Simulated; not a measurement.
# Minibands of SrO/MgS superlattices, part 3 of 4

Wanted: band edges and complex bands along the stacking of SrO/MgS. The crystals are SrO rock salt(001) and MgS rock salt(001), on a common net of side 3.677 Å (+0.0 % and -0.6 % against typed lattice constants near PBE's). Layer spacings come from each crystal relaxed along the normal on that net, and the joins take the mean spacing. The stacks are then relaxed. The first steps treat the bulk crystals alone.

PBE DFT, plane waves, PAW files (the session's first sound run).

So far, gap on path (eV): step 3 (band edges, strain 0, crystal SrO rock salt(001)) 3.32; step 5 (the bulk crystal and its band edges, strain -0.0057, crystal MgS rock salt(001)) 2.73; step 7 (band edges of the superlattice, atomic layers of each crystal 2×1, k-mesh 8×8×4) 3.27.

### Step 8. Minibands and complex bands along the stacking, atomic layers of each crystal 2×1, k-mesh 8×8×4

This step: PBE DFT, plane waves, PAW files; complex bands by layer matching along the plane's normal.

The whole cell is now the period, so open channels are minibands and Im kz is the decay through the stack.

Input file input.yaml:

```yaml
crystal:
  lattice:
    - [3.677, 0.0, 0.0]
    - [0.0, 3.677, 0.0]
    - [1.8385, 1.8385, 7.8167803022]
  atoms:
    - { symbol: O, position: [0.0034948739, 0.0034948739, -0.0069888456] }
    - { symbol: Sr, position: [0.4929815889, 0.4929815889, 0.0140376305] }
    - { symbol: O, position: [0.3304391607, 0.3304391607, 0.3391207764] }
    - { symbol: Sr, position: [-0.1590475543, -0.1590475543, 0.3180943002] }
    - { symbol: S, position: [-0.3330329827, -0.3330329827, 0.6660659654] }
    - { symbol: Mg, position: [0.1669670173, 0.1669670173, 0.6660659654] }
kpoints:
  mp_grid: { grid: [8, 8, 4] }
scf:
  occupations: { method: fixed }
  max_iter: 120
hamiltonian:
  xc: pbe
output:
  eigenvalues: true
  transmission:
    leads: [[0, 0]]
    kpoints: [[0.0, 0.0], [0.5, 0.0]]
    e_range: [-1.5, 4.77]
    de: 0.09
```

The run is started by

```bash
$ dft run input.yaml --threads 4 --pin off --max-ram 10240MiB --backend cpu --events-out ev --progress --plain --runs-dir out
```

Numbers of over 12 decimals in the logs are rounded to 6 here.

The program printed:

```text
[...]
Crystal: 6 atoms, lattice volume = 105.685 Å³
Basis set: ecut = 420 eV, 2087 PW (Γ)
Bands: 30, of which v1, the nominal top of the filled ones, is band 24 counted from 1 (23 counted from 0)
Symmetry: 4 space group operations
k-points: 78 of 256
[...]
SCF iter   1: F=—  HF=-11057.347893 eV  |F-HF|=—  |Δ(HF+E_count)|=         —  Δρ=1.87e-3  dr2=9.66e-3  ethr=1.77e-3  ⟨swp⟩=5.7  Hψ=10643  notcnv=0  defer=232
[...]
SCF iter   7: F=-11057.343790 eV  HF=-11057.343790 eV  |F-HF|=2.86e-9  |Δ(HF+E_count)|=   1.18e-7  Δρ=3.71e-6  dr2=1.27e-8  ethr=2.08e-10  ⟨swp⟩=12.4  Hψ=12550  notcnv=0
SCF 1 converged in 7 iterations: F = -11057.343790 eV  dr2 = 1.27e-8
[...]
transmission: 15 of 30 steps passed
transmission: 30 of 30 steps passed
SCF converged after 7 iterations
Free energy (F): -11057.343790 eV
[...]
Internal energy: -11057.343790 eV  (E = F + TS)
E sigma→0 (E₀):  -11057.343790 eV
Fermi energy:    7.220894 eV
[...]
--- Band table (eV; the first three rows and the last of 78) ---
  k-point 0: bands = [... 20 lower, 6.9952, 7.0935, 7.0935, 7.2209, 10.4930, 10.6486, 11.8144, 12.6186, ... 2 higher]
  k-point 1: bands = [... 20 lower, 6.9681, 6.9682, 7.0797, 7.0797, 10.5669, 10.7133, 12.0940, 12.1564, ... 2 higher]
  k-point 2: bands = [... 20 lower, 6.9335, 6.9335, 7.0714, 7.0714, 10.5013, 10.8549, 11.9159, 12.5105, ... 2 higher]
  k-point 77: bands = [... 20 lower, 6.6860, 6.7787, 6.7836, 6.8577, 10.5817, 10.6399, 11.6166, 12.6875, ... 2 higher]
--- Transmission ---
  basis      : 121 plane waves across, 15 finite elements along
  points     : 2, as listed
  energies   : 70 from -1.500000 to 4.710000 eV about the Fermi level, 0.090000 eV apart; the leads are filled to 1.636055 eV, and channels, transmission and decay are at 1.650000 eV
  crystal 0  : O2Sr2S1Mg1, at the sites [0, 0], period 7.8168 Å: whole cells are its period
    offset         : up to 0.0000 Å between an atom of the period and one for which it stands
    channels       : 0.000000e0 a spin
    conductance    : none, the energies end too early or step too widely for 300 K: set another output.transmission.e_range or a lower de, or, where they end at an eighth of basis.ecutwfc, a higher one
    slowest decay  : 0.2410 /Å at (0.0000, 0.0000)
```

Elapsed: 13 s, on 4 threads of Arm Neoverse V1, shared host; peak memory 0.5 GiB; 36 s of CPU time.

This step gave:

- decay constant at the filling level, zone centre: 0.2410 Å⁻¹
- decay constant at the filling level, slowest listed point: 0.241 Å⁻¹

Lower lead, k parallel (0, 0); values up to 1.5 1/Å, a degenerate pair printed once or twice; energies at which all values exceed this have no row. The Im kz of the slowest decaying states by energy, zero at the highest filled level on the SCF mesh:

```
energy (eV)  decay 1 (Å⁻¹)  decay 2 (Å⁻¹)  decay 3 (Å⁻¹)  decay 4 (Å⁻¹)
     -1.500         0.0878          0.300          0.617           1.21
     -0.960          0.262           1.15           1.24              -
     -0.510          0.296          0.379           1.09           1.12
      0.030         0.0458          0.325          0.428           1.02
      0.480          0.166          0.444          0.465          0.950
      1.020          0.218          0.447          0.526          0.863
      1.470          0.238          0.440          0.546          0.783
      2.010          0.241          0.421          0.551          0.670
      2.460          0.224          0.395          0.545          0.555
      3.000          0.160          0.349          0.350          0.526
      3.540          0.168          0.266          0.497           1.06
      3.990          0.223          0.226          0.464          0.991
      4.530         0.0878          0.218          0.415          0.904
```

Lower lead, k parallel (0.5, 0); values up to 1.5 1/Å, a degenerate pair printed once or twice; energies at which all values exceed this have no row. The Im kz of the slowest decaying states by energy, zero at the highest filled level on the SCF mesh:

| energy (eV) | decay 1 (Å⁻¹) | decay 2 (Å⁻¹) | decay 3 (Å⁻¹) | decay 4 (Å⁻¹) |
| --- | --- | --- | --- | --- |
| -1.5000 | 0.356 | 0.356 | 0.464 | 0.464 |
| -1.2300 | 0.0282 | 0.459 | 0.694 | - |
| -0.9600 | 0.506 | 0.755 | - | - |
| -0.7800 | 0.0159 | 0.548 | 0.777 | - |
| -0.5100 | 0.0183 | 0.435 | 0.796 | - |
| -0.2400 | 0.170 | 0.639 | 0.806 | - |
| 0.0300 | 0.228 | 0.696 | 0.809 | - |
| 0.2100 | 0.255 | 0.255 | 0.720 | 0.809 |
| 0.4800 | 0.286 | 0.745 | 0.806 | - |
| 0.7500 | 0.309 | 0.761 | 0.801 | - |
| 1.0200 | 0.327 | 0.771 | 0.792 | - |
| 1.2900 | 0.341 | 0.776 | 0.782 | - |
| 1.4700 | 0.348 | 0.774 | 0.778 | - |
| 1.7400 | 0.356 | 0.760 | 0.778 | - |
| 2.0100 | 0.362 | 0.745 | 0.776 | - |
| 2.2800 | 0.365 | 0.728 | 0.771 | - |
| 2.4600 | 0.366 | 0.715 | 0.767 | - |
| 2.7300 | 0.365 | 0.695 | 0.759 | - |
| 3.0000 | 0.362 | 0.673 | 0.749 | - |
| 3.2700 | 0.357 | 0.649 | 0.737 | - |
| 3.5400 | 0.348 | 0.622 | 0.724 | 1.49 |
| 3.7200 | 0.341 | 0.603 | 0.715 | 1.47 |
| 3.9900 | 0.326 | 0.572 | 0.699 | 1.43 |
| 4.2600 | 0.306 | 0.537 | 0.682 | 1.40 |
| 4.5300 | 0.275 | 0.498 | 0.663 | 1.36 |

At the listed wavevectors the last open channel is at -0.06 eV and the next at +3.36 eV on the grid. At +1.65 eV, the grid energy nearest the filling level (the middle of the gap on the SCF mesh), the slowest state at the listed wavevectors decays with κ = 0.241 Å⁻¹, its amplitude falling by e over 4.1 Å.

### Step 9. Relaxing the interfaces, stack SrO 4 / MgS 2, atomic layers of each crystal 4×2

This step: PBE DFT, plane waves, PAW files.

System of this step: SrO (4) / MgS (2). The cell holds 12 atoms: 4 O, 4 Sr, 2 S and 2 Mg. Its edges and angles: a = 3.677 Å, b = 3.677 Å, c = 15.634 Å, α = 90.0°, β = 90.0°, γ = 90.0°. Regions: 0: SrO, 8 atoms (4 O and 4 Sr); 1: MgS, 4 atoms (2 S and 2 Mg). The structure's axis is c.

The stack is relaxed at a fixed cell, since the spacings at the joins were only estimated. The total length stays as laid.

Input file input.yaml:

```yaml
crystal:
  lattice:
    - [3.677, 0.0, 0.0]
    - [0.0, 3.677, 0.0]
    - [0.0, 0.0, 15.6335606045]
  atoms:
    - { symbol: O, position: [0.0, 0.0, 0.0] }
    - { symbol: Sr, position: [0.5, 0.5, 0.0] }
    - { symbol: O, position: [0.5, 0.5, 0.1660659654] }
    - { symbol: Sr, position: [0.0, 0.0, 0.1660659654] }
    - { symbol: O, position: [0.0, 0.0, 0.3321319307] }
    - { symbol: Sr, position: [0.5, 0.5, 0.3321319307] }
    - { symbol: O, position: [0.5, 0.5, 0.4981978961] }
    - { symbol: Sr, position: [0.0, 0.0, 0.4981978961] }
    - { symbol: S, position: [0.0, 0.0, 0.6651649134] }
    - { symbol: Mg, position: [0.5, 0.5, 0.6651649134] }
    - { symbol: S, position: [0.5, 0.5, 0.8330329827] }
    - { symbol: Mg, position: [0.0, 0.0, 0.8330329827] }
kpoints:
  mp_grid: { grid: [8, 8, 2] }
scf:
  occupations: { method: fixed }
  max_iter: 120
hamiltonian:
  xc: pbe
output:
  eigenvalues: false
  forces: true
relax:
  f_tol: 0.02
  max_steps: 40
```

The program printed:

```text
[...]
Crystal: 12 atoms, lattice volume = 211.371 Å³
Basis set: ecut = 420 eV, 4141 PW (Γ), exchange–correlation on 50×50×216 points (8 copies of the dense FFT grid, shifted against one another)
Bands: 60, of which v1, the nominal top of the filled ones, is band 48 counted from 1 (47 counted from 0)
Symmetry: 16 space group operations
[...]
k-points: 30 of 128
[...]
SCF iter   1: F=—  HF=-22115.184839 eV  |F-HF|=—  |Δ(HF+E_count)|=         —  Δρ=1.08e-3  dr2=1.11e-2  ethr=1.77e-3  ⟨swp⟩=6.4  Hψ=8143  notcnv=0  defer=265
[...]
SCF iter   6: F=-22115.180893 eV  HF=-22115.180894 eV  |F-HF|=1.69e-6  |Δ(HF+E_count)|=   5.78e-7  Δρ=3.86e-5  dr2=2.70e-6  ethr=6.75e-9  ⟨swp⟩=3.0  Hψ=7165  notcnv=0
SCF 1 converged in 6 iterations: F = -22115.180893 eV  dr2 = 2.70e-6
[...]
relax step   1: F+E_penalty+E_count = -22115.18089268 eV  Δ(F+E_penalty+E_count) = +0.000e0 eV  max|allowed force component| = 2.029e0 eV/Å  Δτ_max = 0.0000 Å  (6 SCF iters, dr2 threshold 1.00e-5 eV, accepted)
[...]
SCF iter   6: F=-22115.229451 eV  HF=-22115.229452 eV  |F-HF|=6.73e-7  |Δ(HF+E_count)|=   2.33e-6  Δρ=5.74e-5  dr2=8.96e-6  ethr=1.04e-7  ⟨swp⟩=3.4  Hψ=7178  notcnv=0
SCF 2 converged in 6 iterations: F = -22115.229451 eV  dr2 = 8.96e-6
relax step   2: F+E_penalty+E_count = -22115.22945140 eV  Δ(F+E_penalty+E_count) = -4.856e-2 eV  max|allowed force component| = 2.002e0 eV/Å  Δτ_max = 0.1990 Å  (6 SCF iters, dr2 threshold 1.00e-4 eV, accepted)
[...]
SCF iter   6: F=-22115.558976 eV  HF=-22115.558974 eV  |F-HF|=1.97e-6  |Δ(HF+E_count)|=   1.04e-5  Δρ=5.36e-5  dr2=7.12e-6  ethr=1.04e-7  ⟨swp⟩=3.0  Hψ=6704  notcnv=0
SCF 3 converged in 6 iterations: F = -22115.558976 eV  dr2 = 7.12e-6
relax step   3: F+E_penalty+E_count = -22115.55897619 eV  Δ(F+E_penalty+E_count) = -3.295e-1 eV  max|allowed force component| = 8.531e-1 eV/Å  Δτ_max = 0.1949 Å  (6 SCF iters, dr2 threshold 1.00e-4 eV, accepted)
[...]
relax step   4: F+E_penalty+E_count = -22115.64750059 eV  Δ(F+E_penalty+E_count) = -8.852e-2 eV  max|allowed force component| = 6.986e-2 eV/Å  Δτ_max = 0.0717 Å  (5 SCF iters, dr2 threshold 1.00e-4 eV, accepted)
[...]
relax step   5: F+E_penalty+E_count = -22115.64945849 eV  Δ(F+E_penalty+E_count) = -1.958e-3 eV  max|allowed force component| = 8.765e-2 eV/Å  Δτ_max = 0.0156 Å  (7 SCF iters, accepted)
[...]
relax step   6: F+E_penalty+E_count = -22115.65109413 eV  Δ(F+E_penalty+E_count) = -1.636e-3 eV  max|allowed force component| = 3.090e-2 eV/Å  Δτ_max = 0.0118 Å  (5 SCF iters, dr2 threshold 4.80e-7 eV, accepted)
SCF iter   1: F=—  HF=-22115.651722 eV  |F-HF|=—  |Δ(HF+E_count)|=         —  Δρ=4.57e-4  dr2=2.02e-4  ethr=3.92e-6  ⟨swp⟩=3.9  Hψ=3348  notcnv=0  defer=179
[...]
SCF iter   5: F=-22115.651384 eV  HF=-22115.651384 eV  |F-HF|=1.22e-8  |Δ(HF+E_count)|=   2.10e-7  Δρ=5.66e-6  dr2=7.06e-8  ethr=1.04e-10  ⟨swp⟩=4.0  Hψ=7808  notcnv=0
SCF 7 converged in 5 iterations: F = -22115.651384 eV  dr2 = 7.06e-8
relax step   7: F+E_penalty+E_count = -22115.65138367 eV  Δ(F+E_penalty+E_count) = -2.895e-4 eV  max|allowed force component| = 8.614e-3 eV/Å  Δτ_max = 0.0078 Å  (5 SCF iters, accepted)
SCF converged after 5 iterations
Free energy (F): -22115.651384 eV
[...]
Internal energy: -22115.651384 eV  (E = F + TS)
E sigma→0 (E₀):  -22115.651384 eV
Fermi energy:    7.636868 eV
[...]
--- Forces (eV/Å), atoms counted from 1 ---
  atom   1  O      0.00000000     0.00000000    -0.00409073
  atom   2  Sr    -0.00000000     0.00000000    -0.00162210
  atom   3  O      0.00000000     0.00000000    -0.00861395
  atom   4  Sr     0.00000000     0.00000000    -0.00424910
  atom   5  O      0.00000000     0.00000000     0.00861395
  atom   6  Sr     0.00000000     0.00000000     0.00424910
  atom   7  O      0.00000000     0.00000000     0.00409073
  atom   8  Sr    -0.00000000     0.00000000     0.00162210
  atom   9  S      0.00000000     0.00000000     0.00202213
  atom  10  Mg    -0.00000000     0.00000000     0.00072689
  atom  11  S      0.00000000     0.00000000    -0.00202213
  atom  12  Mg    -0.00000000     0.00000000    -0.00072689
  max |Σ_I F_I| component: 1.73e-18 eV/Å
--- Relaxed structure (7 steps of the walk, 7 accepted, 0 SCFs on fresh bases) ---
  F+E_penalty+E_count = -22115.65138367 eV   max|allowed force component| = 8.614e-3 eV/Å
  atoms:
    - { symbol: O, position: [0, 0, -0.00392762] }
    - { symbol: Sr, position: [0.5, 0.5, 0.00254832] }
    - { symbol: O, position: [0.5, 0.5, 0.168171] }
    - { symbol: Sr, position: [0, 0, 0.166044] }
    - { symbol: O, position: [0, 0, 0.330027] }
    - { symbol: Sr, position: [0.5, 0.5, 0.332154] }
    - { symbol: O, position: [0.5, 0.5, 0.502126] }
    - { symbol: Sr, position: [0, 0, 0.495650] }
    - { symbol: S, position: [0, 0, 0.673492] }
    - { symbol: Mg, position: [0.5, 0.5, 0.653114] }
    - { symbol: S, position: [0.5, 0.5, 0.824706] }
    - { symbol: Mg, position: [0, 0, 0.845084] }
[...]
```

It took 30 s on 4 threads; peak memory 0.75 GiB; 2 min of CPU time.

The steps of the relaxation:

```
step  energy less that of the first step (eV)  largest force component (eV/Å)
   1                                   0.0000                          2.0294
   2                                  -0.0486                          2.0023
   3                                  -0.3781                          0.8531
   4                                  -0.4666                          0.0699
   5                                  -0.4686                          0.0877
   6                                  -0.4702                          0.0309
   7                                  -0.4705                          0.0086
```

Forces are held to the 16 operations that the run works with; a distortion that breaks them can't arise in this run.

The atoms that moved most (Å):

| atom | dx | dy | dz | length |
| --- | --- | --- | --- | --- |
| Mg12 | 0.000 | 0.000 | 0.188 | 0.188 |
| Mg10 | 0.000 | 0.000 | -0.188 | 0.188 |
| S9 | 0.000 | 0.000 | 0.130 | 0.130 |
| S11 | 0.000 | 0.000 | -0.130 | 0.130 |
| O1 | 0.000 | 0.000 | -0.061 | 0.061 |
| O7 | 0.000 | 0.000 | 0.061 | 0.061 |
| Sr8 | 0.000 | 0.000 | -0.040 | 0.040 |
| Sr2 | 0.000 | 0.000 | 0.040 | 0.040 |

Numbers from this step:

* free energy: -22115.6514 eV
* Fermi energy: 7.637 eV

The largest force component on a free atom ends at 0.0086 eV/Å.

### Step 10. Band edges of the superlattice, atomic layers of each crystal 4×2, k-mesh 8×8×2

Another period, with its own band edges.

Input file input.yaml:

```yaml
crystal:
  lattice:
    - [3.677, 0.0, 0.0]
    - [0.0, 3.677, 0.0]
    - [0.0, 0.0, 15.6335606045]
  atoms:
    - { symbol: O, position: [0.0, 0.0, -0.0039276168] }
    - { symbol: Sr, position: [0.5, 0.5, 0.0025483197] }
    - { symbol: O, position: [0.5, 0.5, 0.168171232] }
    - { symbol: Sr, position: [0.0, 0.0, 0.1660439687] }
    - { symbol: O, position: [0.0, 0.0, 0.3300266641] }
    - { symbol: Sr, position: [0.5, 0.5, 0.3321539274] }
    - { symbol: O, position: [0.5, 0.5, 0.5021255129] }
    - { symbol: Sr, position: [0.0, 0.0, 0.4956495764] }
    - { symbol: S, position: [0.0, 0.0, 0.6734920311] }
    - { symbol: Mg, position: [0.5, 0.5, 0.6531142503] }
    - { symbol: S, position: [0.5, 0.5, 0.824705865] }
    - { symbol: Mg, position: [0.0, 0.0, 0.8450836458] }
kpoints:
  mp_grid: { grid: [8, 8, 2] }
  band_path: { path: [VBM, CBM], npoints: 24 }
scf:
  occupations: { method: fixed }
  max_iter: 120
hamiltonian:
  xc: pbe
output:
  eigenvalues: true
  write_potential: true
  write_density: true
  volumetric_format: npy
```

The program printed:

```text
[...]
Crystal: 12 atoms, lattice volume = 211.371 Å³
Basis set: ecut = 420 eV, 4141 PW (Γ)
Bands: 60, of which v1, the nominal top of the filled ones, is band 48 counted from 1 (47 counted from 0)
Symmetry: 16 space group operations
[...]
k-points: 30 of 128
[...]
SCF iter   1: F=—  HF=-22115.654250 eV  |F-HF|=—  |Δ(HF+E_count)|=         —  Δρ=1.35e-3  dr2=1.40e-2  ethr=1.77e-3  ⟨swp⟩=6.2  Hψ=7554  notcnv=0  defer=247
[...]
SCF iter   8: F=-22115.651469 eV  HF=-22115.651469 eV  |F-HF|=1.75e-8  |Δ(HF+E_count)|=   1.43e-7  Δρ=3.29e-6  dr2=2.01e-8  ethr=1.04e-10  ⟨swp⟩=16.9  Hψ=9846  notcnv=0
SCF 1 converged in 8 iterations: F = -22115.651469 eV  dr2 = 2.01e-8
[...]
SCF converged after 8 iterations
Free energy (F): -22115.651469 eV
[...]
Internal energy: -22115.651469 eV  (E = F + TS)
E sigma→0 (E₀):  -22115.651469 eV
Fermi energy:    7.636811 eV
[...]
--- Band table (eV; the first three rows and the last of 30) ---
  k-point 0: bands = [... 44 lower, 6.9070, 7.2597, 7.6343, 7.6343, 10.1218, 10.6200, 10.7782, 11.5817, ... 8 higher]
  k-point 1: bands = [... 44 lower, 6.9132, 7.0343, 7.6319, 7.6319, 10.1242, 10.7615, 10.9131, 11.1671, ... 8 higher]
  k-point 2: bands = [... 44 lower, 6.8325, 7.1706, 7.4234, 7.6359, 10.5163, 11.1114, 11.1546, 11.8867, ... 8 higher]
  k-point 29: bands = [... 44 lower, 6.6199, 6.6199, 6.6774, 6.6774, 10.4167, 10.4167, 11.2897, 11.2897, ... 8 higher]
```

Run time: 33 s. Hardware: 4 threads; peak memory 0.71 GiB; 2.2 min of CPU time.

This step gave:

- free energy: -22115.6515 eV
- gap on the k-mesh: 2.485 eV
- gap on path: 2.483 eV, by band count; negative where bands overlap
- edge places on path: 0, 0.3560 1/A along the path

The electronic bands at the labelled points (eV, zero at the Fermi level (highest filled level under fixed occupations); v1 is the highest filled band, c1 the lowest empty one):

| point | v4 | v3 | v2 | v1 | c1 | c2 | c3 | c4 |
| --- | --- | --- | --- | --- | --- | --- | --- | --- |
| VBM | -0.79 | -0.78 | -0.20 | 0.00 | 3.50 | 4.04 | 4.15 | 4.55 |
| halfway | -0.79 | -0.36 | -0.24 | 0.00 | 2.76 | 3.35 | 3.40 | 4.17 |
| CBM | -0.73 | -0.38 | 0.00 | 0.00 | 2.48 | 2.98 | 3.14 | 3.94 |

The searched edges give 2.48 eV, against 2.49 eV on the mesh.

(Part 3 of 4 ends here.)

[Logs are printed without paths, hosts, clocks, repeated set-up lines and the standing remarks that a program may print on its own settings, such as how far it seeks lower states.]

[Hosts, paths, dates, database ids (printed as entryN), source tags and the programs' standing remarks are cut or masked in the printed files.]
